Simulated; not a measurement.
## Ca2ZnSbN (built on the sites of a database entry of Ca2ZnN2): the cell at rest

Wanted: the relaxed cell of Ca2ZnSbN (built on the sites of a database entry of Ca2ZnN2).

Main program and level: unnamed code; DFT PBEsol, scalar-relativistic, plane waves, PAW.

The structure was built from a prototype and need not be the compound's stable phase.

**1. The starting structure**

It takes space group I4mm (No. 107, tetragonal). The conventional cell has a = 3.739 Å, b = 3.739 Å, c = 13.209 Å, α = 90.00°, β = 90.00°, γ = 90.00°. Ca has 1 N at 2.52 Å nearest. Nearest to Ca lie 1 Sb at 2.52 Å and 4 N at 2.66 Å. Nearest to Zn lie 1 N at 1.92 Å and 1 Sb at 1.92 Å. Nearest to N lie 1 Zn at 1.92 Å and 5 Ca at 2.52 to 2.66 Å. Nearest to Sb lie 1 Zn at 1.92 Å. Farther neighbours and most contacts between anions are not listed.

**2. Probe on a coarse mesh**

First a cheap look: the gap decides the mesh and the occupations, the pressure tells how far the cell has to move.

The input, input.yaml:

```yaml
crystal:
  lattice:
    - [-1.86974, 1.86974, 6.60465]
    - [1.86974, -1.86974, 6.60465]
    - [1.86974, 1.86974, -6.60465]
  atoms:
    - { symbol: Ca, position: [0.336, 0.336, 0.0] }
    - { symbol: Ca, position: [0.664, 0.664, 0.0] }
    - { symbol: Zn, position: [0.0, 0.0, 0.0] }
    - { symbol: "N", position: [0.1455, 0.1455, 0.0] }
    - { symbol: Sb, position: [0.8545, 0.8545, 0.0] }
kpoints:
  mp_grid: { grid: [6, 6, 6] }
hamiltonian:
  xc: pbesol
scf:
  occupations: { method: gaussian, width: 0.1 }
output:
  forces: true
  stress: true
  eigenvalues: true
```

Started as:

```
dft run input.yaml --threads 8 --pin off --max-ram 14336MiB --backend cpu --events-out ev --progress --plain --runs-dir out
```

Numbers of over 12 decimals in the logs are rounded to 6 here.

The program printed:

```text
[...]
k-point 0: bands = [... 22 lower, 9.5243, 9.5243, 10.6389, 10.6389, 10.7463, 11.2946, 13.1824, 13.8937, ... 1 higher]
  k-point 1: bands = [... 22 lower, 8.2360, 8.6755, 9.1408, 9.1678, 11.5170, 12.8085, 13.3647, 14.2015, ... 1 higher]
  k-point 2: bands = [... 22 lower, 7.6384, 8.1039, 8.6022, 8.9735, 11.0800, 12.1716, 12.9953, 13.6757, ... 1 higher]
  k-point 29: bands = [... 22 lower, 9.5065, 9.5065, 10.6978, 10.8988, 10.8988, 13.1113, 13.1113, 13.4081, ... 1 higher]
[key lines of the parts left out:]
SCF converged after 8 iterations
Free energy (F): -13652.232081 eV
Fermi energy:    10.419385 eV
P = ⅓ Tr σ = 33.4615 GPa (334.615 kbar)
```

Run time: 1.5 s. Hardware: 8 threads of Arm Neoverse V1, shared host; peak memory 0.46 GiB.

This step gave:

| Property | Result |
| --- | --- |
| pressure | 33.46 GPa |
| volume per atom | 18.47 Å³ |
| gap on the k-mesh | 0 eV |

The coarse mesh shows no gap and a pressure of 33.5 GPa.

**3. Coarse relaxation**

A rough relaxation comes first, because large forces or stress need no tight tolerances yet.

Changes to input.yaml since step 2:

```diff
@@ -12,3 +12,3 @@
 kpoints:
-  mp_grid: { grid: [6, 6, 6] }
+  mp_grid: { grid: [8, 8, 8] }
 hamiltonian:
@@ -21 +21,6 @@
   eigenvalues: true
+relax:
+  adjacent_minimum: "off"
+  f_tol: 0.05
+  max_steps: 80
+  cell: { stress_tol: 0.5 }
```

The program printed:

```text
[...]
Crystal: 5 atoms, lattice volume = 92.358 Å³
Basis set: ecut = 420 eV, 1811 PW (Γ), FFT grids on a1+a3, a2+a3, a3, exchange–correlation on 50×50×96 points (8 copies of the dense FFT grid, shifted against one another)
Bands: 32, of which v1, the nominal top of the filled ones, is band 26 counted from 1 (25 counted from 0)
Symmetry: 8 space group operations
[...]
cell:  # Å, volume = 122.9710 Å³
    - [-2.055424, 2.055424, 7.276789]
    - [2.055424, -2.055424, 7.276789]
    - [2.055424, 2.055424, -7.276789]
  atoms:
    - { symbol: Ca, position: [0.308081, 0.308081, 0] }
    - { symbol: Ca, position: [0.650809, 0.650809, 0] }
    - { symbol: Zn, position: [0.027975, 0.027975, 0] }
    - { symbol: N, position: [0.152013, 0.152013, 0] }
    - { symbol: Sb, position: [0.861122, 0.861122, 0] }
[key lines of the parts left out:]
SCF converged after 5 iterations
Free energy (F): -13657.199917 eV
Fermi energy:    7.517777 eV
P = ⅓ Tr σ = 0.0347 GPa (0.347 kbar)
```

It took 36 s on 8 threads; peak memory 0.68 GiB; 4.5 min of CPU time.

Step by step:

```tsv
step	energy less that of the first step (eV)	largest force component (eV/Å)	pressure (GPa)	volume (Å³)
1	0.0000	15.9267	33.44	92.36
2	-3.4855	3.2181	14.49	99.32
3	-4.6519	1.1134	4.49	112.87
4	-4.8403	0.8278	1.96	118.27
5	-4.8826	0.4680	0.72	119.57
6	-4.8899	0.2093	0.29	120.52
7	-4.8918	0.0283	-0.02	120.96
8*	-4.9619	0.0307	0.70	120.96
9	-4.9652	0.0213	0.04	122.97
10*	-4.9665	0.0214	0.03	122.97
```

Relaxation steps marked * repeat the geometry before them on a plane-wave basis chosen anew for their cell, so energy and pressure can jump there.

Forces are held to the 8 operations that the run works with; a distortion that breaks them can't arise in this run.

```tsv
conventional cell, symmetrised	before	after	change
a (Å)	3.739	4.111	+9.9 %
b (Å)	3.739	4.111	+9.9 %
c (Å)	13.209	14.554	+10.2 %
volume (Å³/atom)	18.47	24.59	+33.1 %
```

The atoms that moved most (Å, as changes of fractional coordinates times the final cell):

```tsv
atom	dx	dy	dz	length
Zn3	0.000	0.000	0.407	0.407
Ca1	0.000	0.000	-0.406	0.406
Ca2	0.000	0.000	-0.192	0.192
Sb5	0.000	0.000	0.096	0.096
N4	0.000	0.000	0.095	0.095
```

The relaxed structure:

```cif
data_structure
_symmetry_space_group_name_H-M 'P 1'
_symmetry_Int_Tables_number 1
_cell_length_a 7.8359
_cell_length_b 7.8359
_cell_length_c 7.8359
_cell_angle_alpha 149.586
_cell_angle_beta 149.586
_cell_angle_gamma 43.550
_cell_volume 122.97
loop_
_atom_site_label
_atom_site_type_symbol
_atom_site_fract_x
_atom_site_fract_y
_atom_site_fract_z
_atom_site_occupancy
Ca1 Ca 0.30808 0.30808 0.00000 1
Ca2 Ca 0.65081 0.65081 0.00000 1
Zn3 Zn 0.02797 0.02797 0.00000 1
N4 N 0.15201 0.15201 0.00000 1
Sb5 Sb 0.86112 0.86112 0.00000 1
```

Numbers from this step:

```yaml
pressure: 0.03470 GPa
volume_per_atom: 24.59 Å³
```

In this step the volume went from 18.47 to 24.59 Å³/atom.

**4. Bringing the structure to rest**

The cell and atoms are relaxed, since residual forces and stress would shift the frequencies.

The input, input.yaml:

```yaml
crystal:
  lattice:
    - [-2.0554243793, 2.0554243793, 7.2767894206]
    - [2.0554243793, -2.0554243793, 7.2767894206]
    - [2.0554243793, 2.0554243793, -7.2767894206]
  atoms:
    - { symbol: Ca, position: [0.3080806631, 0.3080806631, 0.0] }
    - { symbol: Ca, position: [0.6508092393, 0.6508092393, 0.0] }
    - { symbol: Zn, position: [0.0279745498, 0.0279745498, 0.0] }
    - { symbol: "N", position: [0.1520131505, 0.1520131505, 0.0] }
    - { symbol: Sb, position: [0.8611223972, 0.8611223972, 0.0] }
kpoints:
  mp_grid: { grid: [12, 12, 12] }
hamiltonian:
  xc: pbesol
scf:
  occupations: { method: gaussian, width: 0.1 }
output:
  forces: true
  stress: true
  eigenvalues: true
relax:
  adjacent_minimum: "off"
  f_tol: 0.005
  max_steps: 80
  cell: { stress_tol: 0.05 }
```

The program printed:

```text
[...]
Crystal: 5 atoms, lattice volume = 122.971 Å³
Basis set: ecut = 420 eV, 2389 PW (Γ), FFT grids on a1+a3, a2+a3, a3, exchange–correlation on 60×60×108 points (8 copies of the dense FFT grid, shifted against one another)
Bands: 32, of which v1, the nominal top of the filled ones, is band 26 counted from 1 (25 counted from 0)
[... 1 set-up line as in the run before ...]
[...]
k-points: 163 of 1728 (time reversal used)
[...]
SCF iter   1: F=—  HF=-13657.255159 eV  |F-HF|=—  |Δ(HF+E_count)|=         —  Δρ=1.02e-2  dr2=3.16e-1  ethr=1.77e-3  ⟨swp⟩=9.8  Hψ=28211  notcnv=0
[...]
SCF iter   9: F=-13657.199526 eV  HF=-13657.199526 eV  |F-HF|=2.86e-8  |Δ(HF+E_count)|=   5.45e-7  Δρ=4.74e-6  dr2=3.81e-8  ethr=1.92e-10  ⟨swp⟩=11.7  Hψ=25899  notcnv=0
SCF 1 converged in 9 iterations: F = -13657.199526 eV  dr2 = 3.81e-8
[...]
relax step   1: F+E_penalty+E_count = -13657.19952560 eV  Δ(F+E_penalty+E_count) = +0.000e0 eV  max|allowed force component| = 2.849e-2 eV/Å  Δτ_max = 0.0000 Å  P = +0.061 GPa  Ω = 122.971 Å³  (9 SCF iters, dr2 threshold 1.00e-7 eV, accepted)
Crystal: 5 atoms, lattice volume = 123.441 Å³
[...]
SCF iter   7: F=-13657.199382 eV  HF=-13657.199382 eV  |F-HF|=7.80e-10  |Δ(HF+E_count)|=   8.71e-9  Δρ=1.99e-6  dr2=9.20e-9  ethr=9.76e-11  ⟨swp⟩=4.6  Hψ=18321  notcnv=0
SCF 2 converged in 7 iterations: F = -13657.199382 eV  dr2 = 9.20e-9
relax step   2: F+E_penalty+E_count = -13657.19938193 eV  Δ(F+E_penalty+E_count) = +1.437e-4 eV  max|allowed force component| = 2.222e-2 eV/Å  Δτ_max = 0.0061 Å  P = -0.045 GPa  Ω = 123.441 Å³  energy of the carried Pulay correction = -2.835e-4 eV  (7 SCF iters, dr2 threshold 5.07e-8 eV, accepted)
Crystal: 5 atoms, lattice volume = 123.322 Å³
[...]
SCF iter   6: F=-13657.199497 eV  HF=-13657.199497 eV  |F-HF|=3.29e-9  |Δ(HF+E_count)|=  7.91e-10  Δρ=2.92e-6  dr2=1.46e-8  ethr=5.93e-11  ⟨swp⟩=4.7  Hψ=17009  notcnv=0
SCF 3 converged in 6 iterations: F = -13657.199497 eV  dr2 = 1.46e-8
relax step   3: F+E_penalty+E_count = -13657.19949660 eV  Δ(F+E_penalty+E_count) = -1.147e-4 eV  max|allowed force component| = 1.700e-2 eV/Å  Δτ_max = 0.0043 Å  P = -0.017 GPa  Ω = 123.322 Å³  energy of the carried Pulay correction = -2.122e-4 eV  (6 SCF iters, dr2 threshold 3.09e-8 eV, accepted)
[...]
relax step   4: F+E_penalty+E_count = -13657.19952829 eV  Δ(F+E_penalty+E_count) = -3.169e-5 eV  max|allowed force component| = 2.168e-3 eV/Å  Δτ_max = 0.0018 Å  P = -0.002 GPa  Ω = 123.301 Å³  energy of the carried Pulay correction = -1.992e-4 eV  (6 SCF iters, dr2 threshold 1.81e-8 eV, accepted)
[...]
SCF iter   6: F=-13657.199739 eV  HF=-13657.199739 eV  |F-HF|=0.00e0  |Δ(HF+E_count)|=  1.75e-10  Δρ=1.24e-7  dr2=2.47e-11  ethr=1.00e-12  ⟨swp⟩=4.8  Hψ=22046  notcnv=0
SCF 5 converged in 6 iterations: F = -13657.199739 eV  dr2 = 2.47e-11
relax step   5: F+E_penalty+E_count = -13657.19973866 eV  Δ(F+E_penalty+E_count) = -2.104e-4 eV  max|allowed force component| = 2.200e-3 eV/Å  Δτ_max = 0.0000 Å  P = -0.000 GPa  Ω = 123.301 Å³  stress off target by 1.21e-2 GPa  SCF on the basis re-selected at this cell (its energy is not comparable with the rows above)  (6 SCF iters)
[...]
SCF converged after 6 iterations
Free energy (F): -13657.199739 eV
[...]
Internal energy: -13657.193129 eV  (E = F + TS)
E sigma→0 (E₀):  -13657.196434 eV
Entropy (-TS):   -0.006610 eV (-1.322 meV/atom)
Fermi energy:    7.480550 eV
[...]
--- Forces (eV/Å), atoms counted from 1 ---
  atom   1  Ca    -0.00000000    -0.00000000     0.00021687
  atom   2  Ca    -0.00000000    -0.00000000     0.00095755
  atom   3  Zn     0.00000000    -0.00000000     0.00116082
  atom   4  N     -0.00000000    -0.00000000    -0.00220088
  atom   5  Sb     0.00000000     0.00000000    -0.00013843
  max |Σ_I F_I| component: 4.07e-6 eV/Å
--- Stress (GPa, compression-positive) ---
        0.006065       0.000000      -0.000000
        0.000000       0.006065      -0.000000
       -0.000000      -0.000000      -0.012149
  P = ⅓ Tr σ = -0.0000 GPa (-0.000 kbar)
--- Band table (eV; the first three rows and the last of 163) ---
  k-point 0: bands = [... 22 lower, 5.5694, 5.5694, 7.3139, 7.4827, 7.4827, 8.3138, 9.5717, 9.8024, ... 2 higher]
  k-point 1: bands = [... 22 lower, 5.3209, 5.4586, 6.9649, 7.0114, 7.6569, 8.7071, 9.7819, 9.9424, ... 2 higher]
  k-point 2: bands = [... 22 lower, 5.0183, 5.2081, 6.2414, 6.3396, 7.9587, 9.2773, 9.5785, 9.6578, ... 2 higher]
  k-point 162: bands = [... 22 lower, 5.5712, 5.5712, 7.6094, 7.6094, 8.2385, 8.9451, 9.5719, 9.5861, ... 2 higher]
--- Relaxed structure (4 steps of the walk, 4 accepted, 1 SCFs on fresh bases) ---
[...]
cell:  # Å, volume = 123.3008 Å³
    - [-2.058930, 2.058930, 7.271482]
    - [2.058930, -2.058930, 7.271482]
    - [2.058930, 2.058930, -7.271482]
  atoms:
    - { symbol: Ca, position: [0.308202, 0.308202, 0] }
    - { symbol: Ca, position: [0.650972, 0.650972, 1.1292525976768412e-19] }
    - { symbol: Zn, position: [0.027931, 0.027931, 0] }
    - { symbol: N, position: [0.151965, 0.151965, 0] }
    - { symbol: Sb, position: [0.860930, 0.860930, -1.31460963428214e-19] }
```

Wall time 53 s (8 threads); peak memory 0.92 GiB.

The steps of the relaxation:

```tsv
step	energy less that of the first step (eV)	largest force component (eV/Å)	pressure (GPa)	volume (Å³)
1	0.0000	0.0285	0.06	122.97
2	0.0001	0.0222	-0.04	123.44
3	0.0000	0.0170	-0.02	123.32
4	0.0000	0.0022	0.00	123.30
5*	-0.0002	0.0022	0.00	123.30
```

Relaxation steps marked * repeat the geometry before them on a plane-wave basis chosen anew for their cell, so energy and pressure can jump there.

The run keeps the 8 symmetry operations that it works with, so distortions that break them were not tested.

```tsv
conventional cell, symmetrised	before	after	change
a (Å)	4.111	4.118	+0.2 %
b (Å)	4.111	4.118	+0.2 %
c (Å)	14.554	14.543	-0.1 %
volume (Å³/atom)	24.59	24.66	+0.3 %
```

Final coordinates:

```cif
data_structure
_symmetry_space_group_name_H-M 'P 1'
_symmetry_Int_Tables_number 1
_cell_length_a 7.8328
_cell_length_b 7.8328
_cell_length_c 7.8328
_cell_angle_alpha 149.520
_cell_angle_beta 149.520
_cell_angle_gamma 43.646
_cell_volume 123.30
loop_
_atom_site_label
_atom_site_type_symbol
_atom_site_fract_x
_atom_site_fract_y
_atom_site_fract_z
_atom_site_occupancy
Ca1 Ca 0.30820 0.30820 0.00000 1
Ca2 Ca 0.65097 0.65097 0.00000 1
Zn3 Zn 0.02793 0.02793 0.00000 1
N4 N 0.15197 0.15197 0.00000 1
Sb5 Sb 0.86093 0.86093 0.00000 1
```

Numbers from this step:

```yaml
pressure: -6.46e-6 GPa
volume_per_atom: 24.66 Å³
```

In this step the volume went from 24.59 to 24.66 Å³/atom.

**5. Tight relaxation**

Phonons need a cell at rest on their own settings, so the relaxation is repeated with tight tolerances on forces and stress, using the mesh and the filling of the phonon run that follows.

The input, input.yaml:

```yaml
crystal:
  lattice:
    - [-2.0589298531, 2.0589298531, 7.2714822086]
    - [2.0589298531, -2.0589298531, 7.2714822086]
    - [2.0589298531, 2.0589298531, -7.2714822086]
  atoms:
    - { symbol: Ca, position: [0.3082016992, 0.3082016992, 0.0] }
    - { symbol: Ca, position: [0.6509723844, 0.6509723844, 0.0] }
    - { symbol: Zn, position: [0.0279306511, 0.0279306511, 0.0] }
    - { symbol: "N", position: [0.1519653507, 0.1519653507, 0.0] }
    - { symbol: Sb, position: [0.8609299146, 0.8609299146, 0.0] }
kpoints:
  mp_grid: { grid: [12, 12, 12] }
hamiltonian:
  xc: pbesol
scf:
  occupations: { method: methfessel_paxton, width: 0.2 }
output:
  forces: true
  stress: true
  eigenvalues: true
relax:
  adjacent_minimum: "off"
  f_tol: 0.001
  max_steps: 60
  cell: { stress_tol: 0.01 }
```

The program printed:

```text
[...]
Crystal: 5 atoms, lattice volume = 123.301 Å³
Basis set: ecut = 420 eV, 2389 PW (Γ), FFT grids on a1+a3, a2+a3, a3, exchange–correlation on 60×60×108 points (8 copies of the dense FFT grid, shifted against one another)
Bands: 32, of which v1, the nominal top of the filled ones, is band 26 counted from 1 (25 counted from 0)
[... 1 set-up line as in the run before ...]
[...]
cell:  # Å, volume = 123.3486 Å³
    - [-2.059525, 2.059525, 7.270097]
    - [2.059525, -2.059525, 7.270097]
    - [2.059525, 2.059525, -7.270097]
  atoms:
    - { symbol: Ca, position: [0.308234, 0.308234, 0] }
    - { symbol: Ca, position: [0.651055, 0.651055, 0] }
    - { symbol: Zn, position: [0.027887, 0.027887, 0] }
    - { symbol: N, position: [0.151940, 0.151940, 0] }
    - { symbol: Sb, position: [0.860884, 0.860884, 0] }
[key lines of the parts left out:]
SCF converged after 9 iterations
Free energy (F): -13657.196290 eV
Fermi energy:    7.481596 eV
P = ⅓ Tr σ = -0.0017 GPa (-0.017 kbar)
```

Wall time 54 s (8 threads); peak memory 0.92 GiB; 7 min of CPU time.

Little changed from the start: no atom moved by 0.005 Å and no cell edge by 0.1 %.

This step gave:

- pressure: -0.001731 GPa
- volume per atom: 24.67 Å³

The largest force component left is 0.88 meV/Å and the pressure is -0.002 GPa, within the tolerances set. The cell now holds 24.67 Å³/atom.

**6. Summary of results**

| Quantity | Value |
| --- | --- |
| space group after relaxation (within 0.01 Å) | I4mm |
| lattice constant a | 4.119 Å |
| lattice constant b | 4.119 Å |
| lattice constant c | 14.540 Å |
| volume per atom | 24.7 Å³ |

In words: The largest force component left is 0.88 meV/Å and the pressure is -0.002 GPa, within the tolerances set. The cell now holds 24.67 Å³/atom. The relaxation keeps the symmetry of its start, so it says nothing on stability against lower symmetry. Spin-orbit coupling is left out, which can matter for the heavy elements here. The starting cell was built on a prototype and not taken from a measurement, so the phase need not exist.

[Logs are printed without paths, hosts, clocks, repeated set-up lines and the standing remarks that a program may print on its own settings, such as how far it seeks lower states.]

[Hosts, paths, dates, database ids (printed as entryN), source tags and the programs' standing remarks are cut or masked in the printed files.]
